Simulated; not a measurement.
# SiTe2 monolayer (1T): phonon inputs changed

Wanted: the effect of changed and faulty phonon settings on SiTe2 monolayer (1T).

Calculated with an electronic-structure code; DFT LDA, scalar-relativistic, plane waves, PAW.

**1. Set-up**

The cell holds 3 atoms: 1 Si and 2 Te. Its edges and angles: a = 3.714 Å, b = 3.714 Å, c = 30.424 Å, α = 90.0°, β = 90.0°, γ = 120.0°. Vacuum lies along c.

**2. Zone-centre response**

The cell comes from relaxations at this level that are not shown. The zone centre comes first: it holds the modes that light can see, as far as symmetry allows. No field response is asked, since the mesh shows no gap.

Contents of input.yaml:

```yaml
crystal:
  lattice:
    - [3.7138829999, 0.0, 0.0]
    - [-1.8569415, 3.2163170246, 0.0]
    - [0.0, 0.0, 30.424]
  atoms:
    - { symbol: Si, position: [0.0, 0.0, 0.328687878] }
    - { symbol: Te, position: [0.3333333333, 0.6666666667, 0.3816221791] }
    - { symbol: Te, position: [0.6666666667, 0.3333333333, 0.2757535769] }
  periodic: [true, true, false]
kpoints:
  mp_grid: { grid: [18, 18, 1] }
hamiltonian:
  xc: lda
scf:
  occupations: { method: methfessel_paxton, width: 0.15 }
output:
  eigenvalues: true
phonons:
  method: dfpt
```

The run is started by

```console
$ dft run input.yaml --threads 8 --pin off --max-ram 14336MiB --backend cpu --events-out ev --progress --plain --runs-dir out
```

Numbers of over 12 decimals in the logs are rounded to 6 here.

Output:

```text
Warning: crystal.symmetry: narrowed to the stabiliser of the run's FFT grids — unitary ops 12 → 6. A phonons.method: dfpt run fills in the rows of the dynamical matrix that it does not solve by its symmetry operations, which is exact only for operations that map its FFT grids onto themselves: filled in by any other, the frequencies could depend on the order in which like atoms are typed, or, by more than the grids' own error, on where the crystal sits among the grids' points. Excluded: 6 operations. The run can therefore solve more perturbations, solve them on more k-points, or both, and cost more. [rest of the remark cut]
Engine: dft, aarch64-unknown-linux-gnu
Pseudopotentials: kind: paw
Pseudopotential: Si, paw, valence charge 4, recommended cutoff 420 eV (normal), Si.paw
Pseudopotential: Te, paw, valence charge 16, recommended cutoff 420 eV (normal), Te.paw
Functional definition: SPW92
  exchange = slater_x
  correlation = pw_c
Crystal: 3 atoms, lattice volume = 363.415 Å³
Basis set: ecut = 420 eV, 7109 PW (Γ), exchange–correlation on 50×50×432 points (8 copies of the dense FFT grid, shifted against one another)
Bands: 22, of which v1, the nominal top of the filled ones, is band 18 counted from 1 (17 counted from 0)
Symmetry: 12 space group operations
k-points: 91 of 324 (irreducible under 2 space group operations, time reversal used)
Non-local potential: Si, projectors of the file, l = 0: 2, l = 1: 2, l = 2: 2
Non-local potential: Te, projectors of the file, l = 0: 2, l = 1: 2, l = 2: 2, l = 3: 2
PAW form: soft (Blöchl's): semilocal exchange-correlation on the pseudo side does not see the compensation charge
PAW frozen core: Si, regenerated for the run's functional, and the local potential with it (the file was generated under x = pbe(κ = 0.804, μ = 0.219515), c = pbe(β = 0.066725))
PAW frozen core: Te, regenerated for the run's functional, and the local potential with it (the file was generated under x = pbe(κ = 0.804, μ = 0.219515), c = pbe(β = 0.066725))
PAW one-centre angular grid: Si, 110 points (default); XC on 64 Gauss nodes
PAW one-centre angular grid: Te, 590 points (default); XC on 64 Gauss nodes
Initial density: superposition of atomic densities (neutral atoms: chi_scale 0, normalization atom), corrected by the library's trained network
Initial wavefunctions: pseudopotential atomic-orbital guess
Functional: x = slater, c = lda
SCF iter   1: F=—  HF=-14262.823255 eV  |F-HF|=—  |Δ(HF+E_count)|=         —  Δρ=2.17e-3  dr2=1.16e-2  ethr=1.77e-3  ⟨swp⟩=14.4  Hψ=16559  notcnv=0
preconditioner: auto → LDOS  [insulator: Δε(μ)=0.100 eV  Ē_g=8.585 eV  σ=0.150 eV  W_gap=0.50  n_scr=16 (ndim 8)  ℏωp=7.8 eV  f_vac=0.752  D(μ)=1.29/eV (n_scr^D=6)  ε∞_Penn≈1.8  β→1.0]
SCF iter   2: F=—  HF=-14262.821920 eV  |F-HF|=—  |Δ(HF+E_count)|=   1.33e-3  S|Δr|=    0.00e0  Δρ=6.00e-4  dr2=3.43e-3  ethr=3.24e-5  ⟨swp⟩=3.3  Hψ=5349  notcnv=0
SCF iter   3: F=—  HF=-14262.820797 eV  |F-HF|=—  |Δ(HF+E_count)|=   1.12e-3  S|Δr|=    0.00e0  Δρ=2.56e-4  dr2=5.72e-4  ethr=9.53e-6  ⟨swp⟩=3.0  Hψ=4272  notcnv=0
SCF iter   4: F=—  HF=-14262.820660 eV  |F-HF|=—  |Δ(HF+E_count)|=   1.37e-4  S|Δr|=    0.00e0  Δρ=5.84e-5  dr2=1.37e-5  ethr=1.59e-6  ⟨swp⟩=3.7  Hψ=4999  notcnv=0
SCF iter   5: F=—  HF=-14262.820658 eV  |F-HF|=—  |Δ(HF+E_count)|=   2.55e-6  S|Δr|=    0.00e0  Δρ=1.19e-5  dr2=3.44e-7  ethr=3.81e-8  ⟨swp⟩=2.7  Hψ=4016  notcnv=0
SCF iter   6: F=—  HF=-14262.820695 eV  |F-HF|=—  |Δ(HF+E_count)|=   3.75e-5  S|Δr|=    0.00e0  Δρ=2.96e-6  dr2=4.52e-8  ethr=9.54e-10  ⟨swp⟩=3.2  Hψ=4423  notcnv=0
SCF iter   7: F=—  HF=-14262.820696 eV  |F-HF|=—  |Δ(HF+E_count)|=   1.46e-7  S|Δr|=    0.00e0  Δρ=4.87e-7  dr2=9.60e-10  ethr=1.25e-10  ⟨swp⟩=3.3  Hψ=3465  notcnv=0
SCF iter   8: F=—  HF=-14262.820696 eV  |F-HF|=—  |Δ(HF+E_count)|=   4.21e-9  S|Δr|=    0.00e0  Δρ=1.32e-7  dr2=3.84e-11  ethr=2.67e-12  ⟨swp⟩=3.4  Hψ=4607  notcnv=0
SCF iter   9: F=-14262.820696 eV  HF=-14262.820696 eV  |F-HF|=6.55e-11  |Δ(HF+E_count)|=   2.57e-9  S|Δr|=    0.00e0  Δρ=1.90e-8  dr2=9.92e-13  ethr=1.00e-12  ⟨swp⟩=14.5  Hψ=15797  notcnv=0
SCF 1 converged in 9 iterations: F = -14262.820696 eV  dr2 = 9.92e-13
  greatest PAW one-centre occupation: 0.999 electrons in one spin orbital (limit 2), on the Te atom at site 2 (counted from 0), in its partial waves of l = 2
DFPT response loops at Γ: preconditioner auto → none (partly filled bands, converged f_vac=0.750); β = 0.50; Broyden in place of MSR1
SCF converged after 9 iterations
Stability not checked: this state was not tested for a lower state beside it, because cold or Methfessel-Paxton smearing, or corrected tetrahedra, fill the levels in a way that the test cannot read (fill_not_monotonic; see scf.lower_state_search)
Free energy (F): -14262.820696 eV
Harris-Foulkes:  -14262.820696 eV  (|F-HF|=6.55e-11)
Internal energy: -14262.821512 eV  (E = F + TS)
E sigma→0 (E₀):  -14262.820900 eV
Entropy (-TS):   0.000817 eV (0.272 meV/atom)
Fermi energy:    -4.996782 eV
--- Per-component energies (eV) ---
  E_band       = -997.696881
  E_kinetic    = 406.391538
  E_local      = -59057.207727  (includes V_loc(G=0)·N_el)
  E_nonlocal   = -583.507489
  E_hartree    = 29631.400188
  E_xc         = -303.416194
  E_vxc        = -258.073789  (∫ρ·V_xc dr)
  E_paw        = -9506.066043  (= ΣΔE_a)
  E_vpaw       = -768.099438  (= ΣTr[D̂ρ^β])
  E_aug_tail   = -0.000397  (compensation charges beyond the density's cutoff)
  E_ewald      = 25148.142959
  E_core_change = 1.441653  (= ΣΔE_core)
  E_smearing   = 0.000817  (= −TS)
  E_closure    = 0.000000  (closes the sum)
  Σ components = -14262.820696   (vs F -14262.820696, Δ=0.00e0)
--- Band table (eV; the first three rows and the last of 91) ---
  k-point 0: bands = [... 14 lower, -5.5065, -5.5065, -4.9160, -4.9160, -3.4892, -1.7637, -1.6104, -1.6104]
  k-point 1: bands = [... 14 lower, -6.0362, -5.7170, -5.1381, -4.8029, -3.1662, -1.7946 (-1.7946°), -1.5623, -1.4446]
  k-point 2: bands = [... 14 lower, -6.9421, -6.1047, -5.7547, -4.7053, -2.8519, -1.9894, -1.4017, -0.8880]
  k-point 90: bands = [... 14 lower, -9.1429, -8.3910, -7.1788, -5.9889, -3.9470, -1.9605, -0.4249, 0.1086]
  ° read free of the cell's end (the report's vacuum.weakly_bound_levels)
--- Phonons (Γ-DFPT): 6 representative perturbations + reference, on 91 of 324 k-points (Σ response iterations 22) ---
  ASR residual: 3.057e-5 → 0.000e0 eV/Å²; symmetrization residual: 7.918e-6 eV/Å²
  The last average, over the group as it would stand without the narrowing to the FFT grids, took up to 2.536e-6 eV/Å² of the zone centre's force constants
  ASR residual per site (eV/Å²): 7.17e-6 2.55e-5 3.06e-5
  Γ frequencies (cm⁻¹): 0.00 0.00 0.00 83.98 83.98 149.81 204.10 204.10 301.50
  non-analytic LO–TO correction: not included (Born effective charges unavailable; polar crystals: no LO–TO splitting at Γ)
```

The job ended after 74 s (8 threads of Arm Neoverse V1, shared host; peak memory 2.6 GiB; 9.2 min of CPU time).

Reading the cycles: dr2 is the Hartree energy of the density residual (eV), the measure of convergence; HF is the Harris–Foulkes estimate of the energy, which meets the free energy F at convergence.

Numbers from this step:

- gap on the k-mesh: 0 eV
- sum-rule residual before enforcement: 3.06e-5 eV/Å²
- point group: -3m
- area per atom: 3.982 Å²
- highest optical mode at the zone centre (no LO-TO term): 301.5 cm⁻¹
- lowest optical zone-centre mode: 83.98 cm⁻¹

Patterns of degenerate modes are one choice out of their space. The modes at Γ (shares of kinetic energy by element, %):

```csv
mode,frequency (cm⁻¹),symmetry,Si %,Te %
1,0.0,acoustic,10,90
2,0.0,acoustic,10,90
3,0.0,acoustic,10,90
4,84.0,Eg,0,100
5,84.0,Eg,0,100
6,149.8,A1g,0,100
7,204.1,Eu,90,10
8,204.1,Eu,90,10
9,301.5,A2u,90,10
```

Displacements in mode 4 (84.0 cm⁻¹), the largest set to 1:
```
Si1  0.00  0.00  0.00
Te2  0.77 -1.00  0.00
Te3 -0.77  1.00  0.00
```

Displacements in mode 9 (301.5 cm⁻¹), the largest set to 1:
```
Si1  0.00  0.00  1.00
Te2  0.00  0.00 -0.11
Te3  0.00  0.00 -0.11
```

Before it was imposed, the acoustic sum rule was missed by 3.1e-5 eV/Å². Small misses are needed for a sound result but don't prove that mesh and cutoff are converged. The lowest optical mode is real, 84.0 cm⁻¹.

**3. Response at finite wavevector**

Stability and thermal properties need the whole zone. Linear response on a 6×6×1 q mesh gives force constants as far as a supercell of that size would.

input.yaml, as its differences from that of step 2:

```diff
@@ -20 +20,10 @@
   method: dfpt
+  qmesh: [6, 6, 1]
+  temperatures: { t_max: 1000, t_step: 50 }
+  qpath:
+    path:
+      - [0.0, 0.0, 0.0]
+      - [0.5, 0.0, 0.0]
+      - [0.33333333, 0.33333333, 0.0]
+      - [0.0, 0.0, 0.0]
+    npoints: 10
```

Output:

```text
[...]
Crystal: 3 atoms, lattice volume = 363.415 Å³
Basis set: ecut = 420 eV, 7109 PW (Γ), exchange–correlation on 50×50×432 points (8 copies of the dense FFT grid, shifted against one another)
Bands: 22, of which v1, the nominal top of the filled ones, is band 18 counted from 1 (17 counted from 0)
Symmetry: 12 space group operations
k-points: 37 of 324 (irreducible under 6 space group operations, time reversal used)
[...]
SCF iter   1: F=—  HF=-14262.823123 eV  |F-HF|=—  |Δ(HF+E_count)|=         —  Δρ=2.17e-3  dr2=1.16e-2  ethr=1.77e-3  ⟨swp⟩=14.0  Hψ=6662  notcnv=0
[...]
SCF iter   9: F=-14262.820696 eV  HF=-14262.820696 eV  |F-HF|=6.91e-11  |Δ(HF+E_count)|=   2.57e-9  S|Δr|=    0.00e0  Δρ=2.04e-8  dr2=1.17e-12  ethr=1.00e-12  ⟨swp⟩=14.3  Hψ=6558  notcnv=0
SCF 1 converged in 9 iterations: F = -14262.820696 eV  dr2 = 1.17e-12
[...]
phonons: the bands overlap, so this run is a metal and interpolates without the dipole-dipole term. If the crystal is really an insulator or semiconductor, its LO-TO splitting is missing
NSCF: frozen V_eff on 37 k-points
WARN: eigensolver did not converge in 5 slots of this pass, the one above among them; of largest residual over every band (k=12): 1 band(s) unlocked (lowest unlocked band 21, counted from 0; max residual 7.03e-5 eV among the unlocked bands, 7.03e-5 eV over every band); of lowest unlocked band (k=3): band 21
[...]
DFPT response loops at q = (0, 0, 0) (fractional): preconditioner auto → none (partly filled bands, converged f_vac=0.750); β = 0.50; Broyden in place of MSR1
[...]
SCF converged after 9 iterations
[...]
Free energy (F): -14262.820696 eV
[...]
Internal energy: -14262.821512 eV  (E = F + TS)
E sigma→0 (E₀):  -14262.820900 eV
Entropy (-TS):   0.000817 eV (0.272 meV/atom)
Fermi energy:    -4.996782 eV
[...]
--- Band table (eV; the first three rows and the last of 37) ---
  k-point 0: bands = [... 14 lower, -5.5065, -5.5065, -4.9160, -4.9160, -3.4892, -1.7637, -1.6104, -1.6104]
  k-point 1: bands = [... 14 lower, -6.0362, -5.7170, -5.1381, -4.8029, -3.1662, -1.7946 (-1.7946°), -1.5623, -1.4446]
  k-point 2: bands = [... 14 lower, -6.9421, -6.1047, -5.7547, -4.7053, -2.8519, -1.9894, -1.4017, -0.8880]
  k-point 36: bands = [... 14 lower, -9.6899, -9.5343, -6.5332, -6.5332, -4.4330, -0.9579, -0.9579, -0.4117]
  ° read free of the cell's end (the report's vacuum.weakly_bound_levels)
--- Phonons (Γ-DFPT): 6 representative perturbations + reference (Σ response iterations 22) ---
  ASR residual: 3.414e-5 → 0.000e0 eV/Å²; symmetrization residual: 8.024e-6 eV/Å²
[...]
ASR residual per site (eV/Å²): 9.88e-6 2.94e-5 3.41e-5
  Γ frequencies (cm⁻¹): 0.00 0.00 0.00 83.98 83.98 149.81 204.10 204.10 301.50
--- Phonons (arbitrary-q DFPT): 7 irreducible q on the 6×6×1 mesh ---
  q = [0.0000, 0.0000, 0.0000] (star 1, of the zone-centre solve; hermiticity 1.90e-6, symmetrization 4.08e-11, taken by the last average 2.76e-7): -0.00 -0.00 0.00 83.98 83.98 149.81 204.10 204.10 301.50
  q = [0.0000, 0.1667, 0.0000] (star 6, 9 solved perturbations on 171 of 324 k-point pairs; hermiticity 3.26e-6, symmetrization 2.48e-10, taken by the last average 3.39e-7): 11.13 31.12 61.74 87.20 102.95 139.91 219.66 243.30 275.49
[...]
q = [0.1667, 0.1667, 0.0000] (star 6, 6 solved perturbations in 1485 linear systems a pass and spin channel, the states on 324 of 324 k-point pairs; hermiticity 2.61e-6, symmetrization 2.59e-10, taken by the last average 3.27e-7): 31.87 65.78 85.28 101.79 110.73 130.76 231.03 265.25 281.13
[...]
sum rule: each row above includes the acoustic sum rule's correction from the zone centre's row sums; it moved no ω² by more than (0.31 cm⁻¹)²
  mesh force constants: q→R imaginary residual 2.49e-18; ASR residual 3.414e-5 → 0.000e0 eV/Å²; symmetrization residual 5.329e-15 eV/Å²
  interpolated dispersion: 31 rows × 9 modes
  density of states and harmonic sums: on the 24×24×1 q-mesh, interpolated from the force constants of a 6×6×1 supercell (no non-analytic term)
  largest difference from the sums on the solved wave vectors: F 3.07e-2 eV, S 3.74e-5 and C_V 6.73e-6 eV/K
  zero-point energy: 0.080811 eV/cell   skipped modes (ω ≤ 0): 3   left out of the sums: 5.79e-4 of the cell's modes: C_V's classical limit lies that fraction below 3 k_B per atom; for a crystal, a wire or a layer, F and S can be off by more, and a phonons.interpolated_qmesh denser along its periods is the remedy for the sampling
```

Wall time 18 min (8 threads); peak memory 5.2 GiB; 2.4 h of CPU time.

Numbers from this step:

```yaml
sum_rule_residual_before_enforcement: 3.41e-5 eV/Å²
lowest_frequency_on_the_path: 0 cm⁻¹
highest_frequency_on_the_path_or_at_a_solved_wavevector: 316.5 cm⁻¹
mean_frequency: 145 cm⁻¹
lowest_mode_on_the_q_mesh_acoustic_modes_at_gamma_apart: 11.13 cm⁻¹
zero_point_energy_per_atom: 26.94 meV
heat_capacity_at_300_k: 23.65 J/(mol atoms K)
vibrational_entropy_at_300_k: 40.16 J/(mol atoms K)
edges_of_the_widest_gap_between_branches_on_path_and_mesh: 149.8, 204.1 cm⁻¹
```

Frequencies (cm⁻¹) solved at each irreducible wavevector; negative means imaginary. Frequencies by wavevector, by row:

```csv
q in reciprocal lattice units,star,mode 1,mode 2,mode 3,mode 4,mode 5,mode 6,mode 7,mode 8,mode 9
0 0 0,1,0,0,0,84,84,149.8,204.1,204.1,301.5
0 0.1667 0,6,11.1,31.1,61.7,87.2,103,139.9,219.7,243.3,275.5
0 0.3333 0,6,44.1,49.3,79,90.6,115.1,128.1,232,252.2,296.6
0 -0.5 0,3,55,67.5,86.2,102.6,116,123.7,240.1,249.2,316.5
0.1667 0.1667 0,6,31.9,65.8,85.3,101.8,110.7,130.8,231,265.2,281.1
0.1667 0.3333 0,12,56.7,82.5,97.5,105.9,113.5,119.3,240.9,252.6,303.3
0.3333 0.3333 0,2,53.4,102.3,105.1,105.1,109.8,109.8,226.3,282.8,282.8
```

Symmetry leaves 7 wavevectors to solve. The lowest mode among them, the acoustic zeros apart, lies at q = (0, 0.167, 0) and is real, 11.1 cm⁻¹.

**4. Test: a larger cell**

The change under test: a larger cell. A larger cell should soften most modes. Against the base run the input also has a 2×2×1 q mesh and a cap on SCF iterations.

input.yaml, as its differences from that of step 3:

```diff
@@ -2,5 +2,5 @@
   lattice:
-    - [3.7138829999, 0.0, 0.0]
-    - [-1.8569415, 3.2163170246, 0.0]
-    - [0.0, 0.0, 30.424]
+    - [3.9367159799, 0.0, 0.0]
+    - [-1.96835799, 3.409296046, 0.0]
+    - [0.0, 0.0, 32.24944]
   atoms:
@@ -16,2 +16,3 @@
   occupations: { method: methfessel_paxton, width: 0.15 }
+  max_iter: 70
 output:
@@ -20,3 +21,3 @@
   method: dfpt
-  qmesh: [6, 6, 1]
+  qmesh: [2, 2, 1]
   temperatures: { t_max: 1000, t_step: 50 }
```

Output:

```text
[...]
Crystal: 3 atoms, lattice volume = 432.834 Å³
Basis set: ecut = 420 eV, 8555 PW (Γ), exchange–correlation on 54×54×432 points (8 copies of the dense FFT grid, shifted against one another)
Bands: 22, of which v1, the nominal top of the filled ones, is band 18 counted from 1 (17 counted from 0)
Symmetry: 12 space group operations
k-points: 37 of 324 (irreducible under 6 space group operations, time reversal used)
[...]
SCF iter   1: F=—  HF=-14262.415753 eV  |F-HF|=—  |Δ(HF+E_count)|=         —  Δρ=2.10e-3  dr2=2.28e-2  ethr=1.77e-3  ⟨swp⟩=13.6  Hψ=6150  notcnv=0
[...]
SCF iter   9: F=-14262.408227 eV  HF=-14262.408227 eV  |F-HF|=1.53e-10  |Δ(HF+E_count)|=   3.79e-9  S|Δr|=    0.00e0  Δρ=2.36e-8  dr2=1.54e-12  ethr=1.00e-12  ⟨swp⟩=14.3  Hψ=6545  notcnv=0
SCF 1 converged in 9 iterations: F = -14262.408227 eV  dr2 = 1.54e-12
[...]
SCF converged after 9 iterations
[...]
Free energy (F): -14262.408227 eV
[...]
Internal energy: -14262.408696 eV  (E = F + TS)
E sigma→0 (E₀):  -14262.408344 eV
Entropy (-TS):   0.000469 eV (0.156 meV/atom)
Fermi energy:    -5.277525 eV
[...]
--- Band table (eV; the first three rows and the last of 37) ---
  k-point 0: bands = [... 14 lower, -5.6740, -5.6740, -5.1742, -5.1742, -4.4795, -2.5636, -2.2524, -2.2524]
  k-point 1: bands = [... 14 lower, -6.1282, -5.8245, -5.3915, -5.1073, -4.1588, -2.4255, -2.2363, -2.2023]
  k-point 2: bands = [... 14 lower, -6.8443, -6.1210, -5.9195, -5.0507, -3.7924, -2.5676, -2.0565, -1.7086]
  k-point 36: bands = [... 14 lower, -9.0862, -8.9245, -6.4619, -6.4619, -4.8495, -1.4999, -1.4999, -0.9881]
[...]
ASR residual: 6.165e-5 → 0.000e0 eV/Å²; symmetrization residual: 2.133e-5 eV/Å²
[...]
ASR residual per site (eV/Å²): 3.14e-5 5.86e-5 6.17e-5
  Γ frequencies (cm⁻¹): 0.00 0.00 0.00 58.96 58.96 90.12 90.12 115.93 203.67
--- Phonons (arbitrary-q DFPT): 2 irreducible q on the 2×2×1 mesh ---
[...]
interpolated dispersion: 31 rows × 9 modes
[...]
```

It took 3 min on 8 threads; peak memory 2.6 GiB; 23 min of CPU time.

The run finished. A setting was moved off its sound value on purpose, so it serves as a test and not as the result.

The fault put into the input: a cell 6 % too long on each side.

(Part 1 of 2 ends here.)

[Logs are printed without paths, hosts, clocks, repeated set-up lines and the standing remarks that a program may print on its own settings, such as how far it seeks lower states.]

[Hosts, paths, dates, database ids (printed as entryN), source tags and the programs' standing remarks are cut or masked in the printed files.]
